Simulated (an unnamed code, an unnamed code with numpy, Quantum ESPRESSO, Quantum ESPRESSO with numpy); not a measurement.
# Quantum ESPRESSO and the unnamed code on the carriers of CsH (invented, zincblende type)

Aim: do two plane-wave programs agree on the gap, masses and deformation potentials of CsH (invented, zincblende type)?

Calculated with Quantum ESPRESSO 7.5 and the unnamed code; DFT PBE, scalar-relativistic, plane waves, GBRV ultrasoft pseudopotentials, in the first sound run; inputs show where later runs differ.

This is a report of a sequence of runs, with most program output left out.

### Step 1. Set-up

It takes space group F-43m (No. 216, cubic). Conventional cell: a = 6.995 Å, b = 6.995 Å, c = 6.995 Å, α = 90.00°, β = 90.00°, γ = 90.00°. Nearest to Cs lie 4 H at 3.03 Å. Nearest to H lie 4 Cs at 3.03 Å. Farther neighbours are not listed.

### Step 2. Ground state, Quantum ESPRESSO

The self-consistent density of the unstrained cell, on which its band runs build.

File scf.in:

```
&control
   calculation = 'scf'
   prefix = 'x'
   outdir = './tmp'
   pseudo_dir = './pseudo'
   tprnfor = .true.
   tstress = .true.
/
&system
   ibrav = 0
   nat = 2
   ntyp = 2
   ecutwfc = 40.0
   ecutrho = 240.0
   occupations = 'fixed'
   nbnd = 7
/
&electrons
   conv_thr = 1.0d-12
   mixing_beta = 0.7
   electron_maxstep = 100
/
ATOMIC_SPECIES
 Cs    132.9055  Cs.upf
 H       1.0080  H.upf
CELL_PARAMETERS angstrom
     0.000000000    3.497397160    3.497397160
     3.497397160    0.000000000    3.497397160
     3.497397160    3.497397160    0.000000000
ATOMIC_POSITIONS crystal
 Cs     0.000000000   0.000000000   0.000000000
 H      0.250000000   0.250000000   0.250000000
K_POINTS automatic
 6 6 6 0 0 0
```

Launch:

```
> OMP_NUM_THREADS=1 mpirun -n 4 pw.x -nk 4 -in scf.in > scf.out
```

This step gave:

```yaml
free_energy: -874.1337 eV
energy_per_atom: -437.0669 eV
volume_per_atom: 42.78 Å³
pressure: 0 GPa
gap_on_the_ground_state_mesh: 2.883 eV
```

At this level the gap is 2.88 eV on the k-mesh of the self-consistent run, which can miss the band edges.

### Step 3. Bands over the whole zone, Quantum ESPRESSO

Transport needs the bands over the whole zone. They are solved at fixed density on 16×16×16 points, with empty bands.

File nscf.in:

```
&control
  verbosity = 'high'
   calculation = 'nscf'
   prefix = 'x'
   outdir = './tmp'
   pseudo_dir = './pseudo'
/
&system
  nbnd = 13
   ibrav = 0
   nat = 2
   ntyp = 2
   ecutwfc = 40.0
   ecutrho = 240.0
   occupations = 'fixed'
/
&electrons
  diago_full_acc = .true.
  diago_thr_init = 1.0d-9
   conv_thr = 1.0d-12
   mixing_beta = 0.7
   electron_maxstep = 100
/
ATOMIC_SPECIES
 Cs    132.9055  Cs.upf
 H       1.0080  H.upf
CELL_PARAMETERS angstrom
     0.000000000    3.497397160    3.497397160
     3.497397160    0.000000000    3.497397160
     3.497397160    3.497397160    0.000000000
ATOMIC_POSITIONS crystal
 Cs     0.000000000   0.000000000   0.000000000
 H      0.250000000   0.250000000   0.250000000
K_POINTS automatic
 16 16 16 0 0 0
```

Launch:

```
> OMP_NUM_THREADS=1 mpirun -n 4 pw.x -nk 4 -in nscf.in > nscf.out
```

Numbers from this step:

- gap on the band mesh: 2.874 eV

### Step 4. Effective masses, Quantum ESPRESSO

The curvature is taken from levels at small steps around each extremum, in 13 directions and at two step lengths.

bands.in, as its differences from nscf.in of step 3:

```diff
@@ -2,3 +2,3 @@
   verbosity = 'high'
-   calculation = 'nscf'
+   calculation = 'bands'
    prefix = 'x'
@@ -33,3 +33,12 @@
  H      0.250000000   0.250000000   0.250000000
-K_POINTS automatic
- 16 16 16 0 0 0
+K_POINTS crystal
+ 106
+   0.000000000 -0.500000000 -0.500000000 1
+   0.000000000 -0.477734878 -0.477734878 1
+   0.022265122 -0.500000000 -0.477734878 1
+   0.022265122 -0.477734878 -0.500000000 1
+   0.015743819 -0.484256181 -0.468512363 1
+  -0.015743819 -0.484256181 -0.500000000 1
+   0.015743819 -0.468512363 -0.484256181 1
+  -0.015743819 -0.500000000 -0.484256181 1
+      [... 98 more points cut here ...]
```

Launch:

```
> OMP_NUM_THREADS=1 mpirun -n 4 pw.x -nk 4 -in bands.in > bands.out
```

This step gave:

* gap: 2.874 eV
* least direct gap at the extrema: 2.912 eV

Principal masses from central differences at 0.008 and 0.03 1/Å; none where several bands meet, where no mass tensor could be fitted or where the gap at the point is too small for a parabola; 0.04 and 0.08 1/Å away from Γ, extrapolated to zero step, since the plane-wave count jumps with k. Band extrema:

```tsv
band	point	k1	k2	k3	valleys in the zone	degeneracy	E - E_VBM (eV)	direct gap there (eV)	m1 (m_e)	m2 (m_e)	m3 (m_e)	DOS mass of one valley (m_e)	conductivity mass (m_e)	non-parabolicity (1/eV)
conduction	X	0	-0.5	0.5	3	1	2.874	2.912	0.694	0.694	3.14	1.15	0.937	-
valence	W	0.25	-0.5	-0.25	6	1	0	3.54	2.88	2.88	8.14	4.07	3.67	-
```

Cartesian directions of the cell. Directional masses, by row:

```tsv
band	point	branch from the edge	offset from the edge (eV)	m along 100 (m_e)	m along 010 (m_e)	m along 001 (m_e)	m along 110 (m_e)	m along 101 (m_e)	m along 011 (m_e)	m along 111 (m_e)
conduction	X	1	0	3.14	0.694	0.694	1.14	1.14	0.694	0.937
valence	W	1	0	2.88	8.14	2.88	4.26	2.88	4.26	3.67
```

The refined gap is 2.874 eV, 10 meV under the value on the ground-state mesh, which misses an extremum. Spin–orbit coupling is left out, and with these heavy atoms it can move the edges and change the masses.

### Step 5. Transport from the interpolated bands, Quantum ESPRESSO

Boltzmann transport with one relaxation time: doping only moves the chemical potential, and τ drops out of the Seebeck and Hall coefficients.

This step: DFT PBE, scalar-relativistic, plane waves, GBRV ultrasoft pseudopotentials (Quantum ESPRESSO with numpy post-processing).

This step gave:

- hole density-of-states mass at 300 K: 15.7 m_e, all valleys
- electron density-of-states mass at 300 K: 2.58 m_e, all valleys; rough where light
- gap used: 2.874 eV

Mean of the diagonal. Seebeck coefficient against n-type doping:

```tsv
n-type doping (cm^-3)	300 K (μV/K)	600 K (μV/K)	900 K (μV/K)
1.0e17	-816	-909	-962
1.0e18	-617	-711	-763
3.0e18	-523	-616	-668
1.0e19	-420	-512	-565
3.0e19	-327	-418	-470
1.0e20	-229	-317	-368
3.0e20	-148	-227	-276
1.0e21	-78.8	-138	-180
```

Mean of the diagonal. The Seebeck coefficient by p-type doping:

```tsv
p-type doping (cm^-3)	300 K (μV/K)	600 K (μV/K)	900 K (μV/K)
1.0e17	1018	1058	1074
1.0e18	819	860	876
3.0e18	725	765	781
1.0e19	621	661	677
3.0e19	526	566	582
1.0e20	423	462	478
3.0e20	328	367	383
1.0e21	224	262	278
```

Settings: bands on 16×16×16 points, 940 star functions (5 a point), sums on 99×99×99; no shift of the gap.

### Step 6. Deformation potentials, Quantum ESPRESSO

Levels of different cells share no zero. Differences between bands need none; single edges are taken against the potential at the nuclei and a deep semicore band.

Numbers from this step:

```yaml
bulk_modulus: 6.5 GPa
conduction_volume_potential: 1.818 eV, from the deepest semicore band
valence_volume_potential: 1.22 eV, from the deepest semicore band
c11: 7.3 GPa
c12: 6 GPa
c44: 3 GPa
u_of_the_x_valleys: -1.19 eV, Herring-Vogt Xi_u of that conduction valley
effective_acoustic_potentials: 2.07 eV, electrons, as the scattering model takes them: the volume part, with a shear part where a uniaxial potential or b and d were obtained; below cubic symmetry the r.m.s. over the strain directions that were run, each counted once
volume_deformation_potential_of_the_gap: 0.598 eV, dE_gap/dlnV
pressure_coefficient_of_the_gap: -92.5 meV/GPa
```

Central differences at +-0.01; hydro per unit volume strain; trig: xy = yz = xz; mean over a degenerate set; potential at the nuclei: smooth potential under a Gaussian of 0.2 Å, mean over atoms; neither reference gives absolute potentials. Deformation, by row:

```tsv
strain	band	point	kx (Å⁻¹)	ky (Å⁻¹)	kz (Å⁻¹)	dE/d(strain), from the electrostatic potential at the nuclei (eV)	the same from the deepest semicore band (eV)	lowest branch less the mean (eV)	highest branch less the mean (eV)
hydro	conduction	X	-0.898	0	0	1.561	1.818	-	-
hydro	valence	W	-0.898	-0.449	0	0.963	1.22	-	-
zz	conduction	X	-0.898	0	0	1.958	2.215	-	-
zz	conduction	X	0	0	-0.898	0.768	1.025	-	-
zz	valence	W	-0.898	-0.449	0	1.064	1.321	-	-
zz	valence	W	-0.898	0	-0.449	0.764	1.021	-	-
trig	conduction	X	-0.898	0	0	-0.017	-0.016	-	-
trig	valence	W	-0.898	-0.449	0	0.003	0.003	-	-
```

One per cent more volume, by uniform scaling, moves the gap of 2.87 eV by +6 meV.

### Step 7. Zone-centre phonons and dielectric response, Quantum ESPRESSO

The response to fields and displacements at Γ gives ε∞, the Born charges and the optical modes.

This step: DFT PBE, scalar-relativistic, plane waves, GBRV ultrasoft pseudopotentials (Quantum ESPRESSO 7.5).

File ph.in:

```
phonons
&inputph
   prefix = 'x'
   outdir = './tmp'
   fildyn = 'g.dyn'
   tr2_ph = 1.0d-16
   epsil = .true.
/
0.000000000 0.000000000 0.000000000
```

scf.in is that of step 2.

Launch:

```
> OMP_NUM_THREADS=1 mpirun -n 4 ph.x -nk 4 -in ph.in > ph.out
```

Numbers from this step:

| Property | Result |
| --- | --- |
| Γ frequencies | -0.93, -0.93, -0.93, 454.8, 454.8, 454.8 cm⁻¹ (negative: imaginary), no sum rule, no LO-TO term |
| Γ symmetry | T_2 G_15 P_4 I+R, T_2 G_15 P_4 I+R, T_2 G_15 P_4 I+R, T_2 G_15 P_4 I+R, T_2 G_15 P_4 I+R, T_2 G_15 P_4 I+R |

ε∞:

```
2.51 0.00 0.00
0.00 2.51 0.00
0.00 0.00 2.51
```

Born charge (rows field, columns displacement), before the sum rule (e), principal values of the symmetric part by kind of site:

```tsv
atom	atoms with these values	low	middle	high	mean
Cs1	1	1.00	1.00	1.00	1.00
H2	1	-1.00	-1.00	-1.00	-1.00
```

In full for Cs1:

```
1.00 0.00 0.00
0.00 1.00 0.00
0.00 0.00 1.00
```

Normalised displacements of the dynamical-matrix file; no sum rule. Modes at Γ, with each element's share of the kinetic energy:

```tsv
mode	frequency (cm⁻¹)	symmetry	Cs %	H %
1	-0.9	T_2 G_15 P_4 I+R	99	1
2	-0.9	T_2 G_15 P_4 I+R	99	1
3	-0.9	T_2 G_15 P_4 I+R	99	1
4	454.8	T_2 G_15 P_4 I+R	1	99
5	454.8	T_2 G_15 P_4 I+R	1	99
6	454.8	T_2 G_15 P_4 I+R	1	99
```

Displacements in mode 4 (454.8 cm⁻¹), the largest set to 1:
```
Cs1  0.00 -0.01  0.00
H2   0.58  1.00 -0.20
```

The ε∞ is isotropic, 2.51. Mean Born charge (rows field, columns displacement), before the sum rule: Cs1 1.00, H2 -1.00 e.

### Step 8. Modes, infrared intensities and the static constant, Quantum ESPRESSO

The dynamical matrix is diagonalised with the sum rule, and the modes' dipoles give the ionic part of the static constant.

File dynmat.in:

```
&input
   fildyn = 'g.dyn'
   asr = 'simple'
   fileig = 'dynmat.eig'
   lperm = .true.
/
```

Launch:

```
> dynmat.x -in dynmat.in > dynmat.out
```

This step gave:

* frequencies: 0, 0, 0, 454.8, 454.8, 454.8 cm⁻¹

Unit eigenvectors of the mass-weighted matrix after the sum rule; no LO-TO term. Modes at Γ, with each element's share of the kinetic energy:

```tsv
mode	frequency (cm⁻¹)	symmetry	Cs %	H %
1	0.0	T_2 G_15 P_4 I+R	99	1
2	0.0	T_2 G_15 P_4 I+R	99	1
3	0.0	T_2 G_15 P_4 I+R	99	1
4	454.8	T_2 G_15 P_4 I+R	1	99
5	454.8	T_2 G_15 P_4 I+R	1	99
6	454.8	T_2 G_15 P_4 I+R	1	99
```

Each mode apart, no LO-TO term. Lines of the infrared spectrum (strongest = 100):

```tsv
position (cm⁻¹)	lines merged	label	IR intensity, relative
455	3	T_2 G_15 P_4 I+R	100
```

ε₀ (ions relaxed, fixed cell):

```
5.30 0.00 0.00
0.00 5.30 0.00
0.00 0.00 5.30
```

The highest mode in this list at Γ, 454.8 cm⁻¹, is mostly motion of H (99 % of the kinetic energy). The strongest infrared line lies at 455 cm⁻¹ (T_2 G_15 P_4 I+R).

### Step 9. Bands over the whole zone, the unnamed code

This step: DFT PBE, scalar-relativistic, plane waves, PAW (unnamed code).

File input.yaml:

```yaml
crystal:
  lattice:
    - [0.0, 3.49739716, 3.49739716]
    - [3.49739716, 0.0, 3.49739716]
    - [3.49739716, 3.49739716, 0.0]
  atoms:
    - { symbol: Cs, position: [0.0, 0.0, 0.0] }
    - { symbol: H, position: [0.25, 0.25, 0.25] }
kpoints:
  mp_grid: { grid: [6, 6, 6] }
  band_path:
    path:
      - [[0.0, 0.0, 0.0], [-0.5, -0.5, 0.0], [-0.375, -0.375, 0.25]]
      - [[-0.375, 0.0, 0.375], [0.0, 0.0, 0.0], [0.0, 0.0, 0.5], [-0.5, -0.25, 0.25], [-0.5, -0.5, 0.0]]
    npoints: 8
hamiltonian:
  xc: pbe
scf:
  occupations: { method: gaussian, width: 0.01 }
  n_extra_bands: 8
output:
  eigenvalues: true
  boltztrap: { nscf_kmesh: [16, 16, 16] }
checkpoint:
  read: start.run
  write: ck
  compress: false
  write_wavefunctions: false
  write_every: 100000
```

Launch:

```
> dft run input.yaml --threads 4 --pin off --max-ram 9216MiB --backend cpu --events-out ev --progress --plain --runs-dir out
```

Run time: 4.3 s. Hardware: 4 threads; peak memory 0.35 GiB; 16 s of CPU time.

Numbers from this step:

```
free energy                         : -5686.8484 eV
energy per atom                     : -2843.4242 eV
gap on the ground-state mesh        : 2.881 eV
direct gap on the ground-state mesh : 2.910 eV
```

The electronic bands at the labelled points (eV, zero at the Fermi level of the run; v1 is the highest filled band, c1 the lowest empty one):

```tsv
point	v1	c1	c2	c3	c4
Γ	-2.49	2.72	3.65	3.65	3.65
halfway	-1.89	1.65	3.51	4.30	4.30
X	-1.47	1.44	2.90	6.07	6.07
halfway	-1.46	1.57	2.88	5.38	5.52
U	-1.46	1.93	2.78	4.75	5.00
jump to K	-1.46	1.93	2.78	4.75	5.00
halfway	-1.88	1.87	3.39	4.18	4.40
Γ	-2.49	2.72	3.65	3.65	3.65
halfway	-2.04	1.93	3.81	3.81	4.97
L	-1.72	2.20	3.58	3.58	4.86
halfway	-1.56	2.29	2.69	4.03	5.36
W	-1.43	2.11	2.83	3.70	6.33
halfway	-1.45	1.70	2.86	4.61	6.19
X	-1.47	1.44	2.90	6.07	6.07
```

The path shows an indirect gap of 2.87 eV (valence top at W, conduction bottom at X). The least direct gap is 2.91 eV.

### Step 10. Effective masses, the unnamed code

input.yaml, the sections that differ from step 9:

```yaml
kpoints:
  mp_grid: { grid: [6, 6, 6] }
output:
  eigenvalues: true
  eigenstates:
    kpoints:
      - [0.0, -0.5, -0.5]
      - [0.0, -0.495546976, -0.495546976]
      - [0.004453024, -0.5, -0.495546976]
      - [0.004453024, -0.495546976, -0.5]
      - [0.003148764, -0.496851236, -0.493702473]
      - [-0.003148764, -0.496851236, -0.5]
      - [0.003148764, -0.493702473, -0.496851236]
      - [-0.003148764, -0.5, -0.496851236]
      [... 98 more points cut here ...]
# crystal, hamiltonian, scf, checkpoint: as in step 9
```

It took 3 s on 4 threads; peak memory 0.33 GiB.

Numbers from this step:

```yaml
gap: 2.872 eV
least_direct_gap_at_the_extrema: 2.91 eV
```

Principal masses from central differences at 0.008 and 0.03 1/Å; none where several bands meet, where no mass tensor could be fitted or where the gap at the point is too small for a parabola. Band extrema:

```tsv
band	point	k1	k2	k3	valleys in the zone	degeneracy	E - E_VBM (eV)	direct gap there (eV)	m1 (m_e)	m2 (m_e)	m3 (m_e)	DOS mass of one valley (m_e)	conductivity mass (m_e)	non-parabolicity (1/eV)
conduction	X	0	-0.5	-0.5	3	1	2.872	2.91	0.694	0.694	3.12	1.15	0.937	-
valence	W	0.25	-0.5	-0.25	6	1	0	3.538	2.83	2.83	7.79	3.97	3.6	-
```

Cartesian directions of the cell. Directional masses, by row:

```tsv
band	point	branch from the edge	offset from the edge (eV)	m along 100 (m_e)	m along 010 (m_e)	m along 001 (m_e)	m along 110 (m_e)	m along 101 (m_e)	m along 011 (m_e)	m along 111 (m_e)
conduction	X	1	0	3.13	0.694	0.694	1.14	1.14	0.694	0.937
valence	W	1	0	2.84	7.86	2.84	4.15	2.83	4.15	3.6
```

The refined gap is 2.872 eV, 10 meV under the value on the ground-state mesh, which misses an extremum. Spin–orbit coupling is left out, and with these heavy atoms it can move the edges and change the masses.

### Step 11. Transport from the interpolated bands, the unnamed code

This step: DFT PBE, scalar-relativistic, plane waves, PAW (unnamed code with numpy post-processing).

This step gave:

* hole density-of-states mass at 300 K: 15.6 m_e, all valleys
* electron density-of-states mass at 300 K: 2.57 m_e, all valleys; rough where light
* gap used: 2.872 eV

Mean of the diagonal. Seebeck coefficient against n-type doping:

```tsv
n-type doping (cm^-3)	300 K (μV/K)	600 K (μV/K)	900 K (μV/K)
1.0e17	-815	-909	-961
1.0e18	-617	-710	-763
3.0e18	-522	-616	-668
1.0e19	-419	-512	-564
3.0e19	-326	-418	-470
1.0e20	-228	-316	-367
3.0e20	-148	-227	-275
1.0e21	-78.6	-138	-180
```

Mean of the diagonal. Seebeck coefficient against p-type doping:

```tsv
p-type doping (cm^-3)	300 K (μV/K)	600 K (μV/K)	900 K (μV/K)
1.0e17	1018	1058	1074
1.0e18	819	860	876
3.0e18	725	765	781
1.0e19	621	661	677
3.0e19	526	566	582
1.0e20	422	462	479
3.0e20	328	368	383
1.0e21	224	262	278
```

Settings: bands on 16×16×16 points, 940 star functions (5 a point), sums on 99×99×99; no shift of the gap.

The thermal density-of-states mass of electrons, 2.6 mₑ, agrees with 2.4 mₑ from the curvature and the valley count.

### Step 12. Deformation potentials, the unnamed code

This step gave:

* conduction volume potential: 1.821 eV, from the deepest semicore band
* valence volume potential: 1.221 eV, from the deepest semicore band
* C11: 7.4 GPa
* C12: 6.1 GPa
* Ξu of the X valleys: -1.186 eV, Herring-Vogt Xi_u of that conduction valley
* volume deformation potential of the gap: 0.601 eV, dE_gap/dlnV
* pressure coefficient of the gap: -92.2 meV/GPa

Central differences at +-0.005; hydro per unit volume strain; trig: xy = yz = xz; mean over a degenerate set; potential at the nuclei: smooth potential under a Gaussian of 0.2 Å, mean over atoms; neither reference gives absolute potentials. Deformation, by row:

```tsv
strain	band	point	kx (Å⁻¹)	ky (Å⁻¹)	kz (Å⁻¹)	dE/d(strain), from the electrostatic potential at the nuclei (eV)	the same from the deepest semicore band (eV)	lowest branch less the mean (eV)	highest branch less the mean (eV)
hydro	conduction	X	-0.898	0	0	1.542	1.821	-	-
hydro	valence	W	0	0.449	-0.898	0.941	1.221	-	-
zz	conduction	X	-0.898	0	0	1.935	2.217	-	-
zz	conduction	X	0	0	-0.898	0.75	1.032	-	-
zz	valence	W	0	0.449	-0.898	1.039	1.321	-	-
zz	valence	W	-0.898	0	-0.449	0.739	1.021	-	-
trig	conduction	X	-0.898	0	0	-0.004	-0.005	-	-
trig	valence	W	0	0.449	-0.898	0.002	0.001	-	-
```

One per cent more volume, by uniform scaling, moves the gap of 2.87 eV by +6 meV.

### Step 13. Zone-centre phonons and dielectric response, the unnamed code

The force constants come from the linear response of the density to a displacement.

This step: DFT PBE, scalar-relativistic, plane waves, PAW (unnamed code).

input.yaml, the sections that differ from step 10:

```yaml
scf:
  occupations: { method: fixed }
output:
  eigenvalues: true
phonons:
  method: dfpt
  dielectric: true
  rigid_motions: translations
# crystal, kpoints, hamiltonian: as in step 10
# checkpoint: removed
```

Elapsed: 5.8 s, on 4 threads; peak memory 0.49 GiB.

Numbers from this step:

```
VBM k                        : 0.1667, -0.5, -0.3333
CBM k                        : -0.5, 0, -0.5
Γ frequencies                : 0, 0, 0, 456.4, 456.4, 456.4 cm⁻¹ (negative: imaginary), no LO-TO term
point group                  : -43m
gap on the ground-state mesh : 2.882 eV
```

ε∞:

```
2.51 0.00 0.00
0.00 2.51 0.00
0.00 0.00 2.51
```

ε₀ (ions relaxed, fixed cell):

```
5.28 0.00 0.00
0.00 5.28 0.00
0.00 0.00 5.28
```

Born charge (rows field, columns displacement) (e), principal values of the symmetric part by kind of site:

```tsv
atom	atoms with these values	low	middle	high	mean
Cs1	1	1.00	1.00	1.00	1.00
H2	1	-1.00	-1.00	-1.00	-1.00
```

In full for H2:

```
-1.00  0.00  0.00
 0.00 -1.00  0.00
 0.00  0.00 -1.00
```

The ions raise the dielectric constant from 2.51 to 5.28, as means over the axes. At Γ itself the modes leave out the LO-TO term; with it the longitudinal polar modes lie above their transverse partners.

### Step 14. Outcome

- gap: 2.87 (Quantum ESPRESSO), 2.87 (unnamed code) eV
- electron conductivity mass: 0.937 (Quantum ESPRESSO), 0.937 (unnamed code) mₑ
- Seebeck, n-type 1e19 cm⁻³, 300 K: -420 (Quantum ESPRESSO), -419 (unnamed code) µV/K
- Seebeck, p-type 1e19 cm⁻³, 300 K: 621 (Quantum ESPRESSO), 621 (unnamed code) µV/K
- volume deformation potential of the gap: 0.598 (Quantum ESPRESSO), 0.601 (unnamed code) eV
- pressure coefficient of the gap: -92.5 (Quantum ESPRESSO), -92.2 (unnamed code) meV/GPa
- bulk modulus: 6.5 (Quantum ESPRESSO), 6.5 (unnamed code) GPa
- C44: 3 (Quantum ESPRESSO), 3 (unnamed code) GPa
- ε∞: 2.51 (Quantum ESPRESSO), 2.51 (unnamed code)
- static dielectric constant: 5.30 (Quantum ESPRESSO), 5.28 (unnamed code)

What this shows: The gaps differ by 2 meV. Among the quantities of the table that exceed 0.2 in their units, and the masses, the largest relative difference is in the volume deformation potential of the gap (0.5 %), and the median over these 10 is 0.0 %. The programs use different potentials, which explains part of the differences. Potentials of a single edge depend on each program's reference level, so only differences of edges are ranked here. The runs shown took CPU time: 49 s in the unnamed code, on shared hosts. The structure was relaxed in Quantum ESPRESSO beforehand. The strained runs behind the potentials are not shown. Semilocal functionals usually give gaps that are too small, and light masses that are too light along with them. Spin–orbit coupling is left out, which can shift and split bands of the heavier elements. The structure was built on a prototype and is not known to exist; its stability against other structures was not tested.

[Launcher and loader lines and one remark on files are left out of these logs.]

[Logs are printed without paths, hosts, clocks, repeated set-up lines and the standing remarks that a program may print on its own settings, such as how far it seeks lower states.]

[Hosts, paths, dates, database ids (printed as entryN), source tags and the programs' standing remarks are cut or masked in the printed files.]
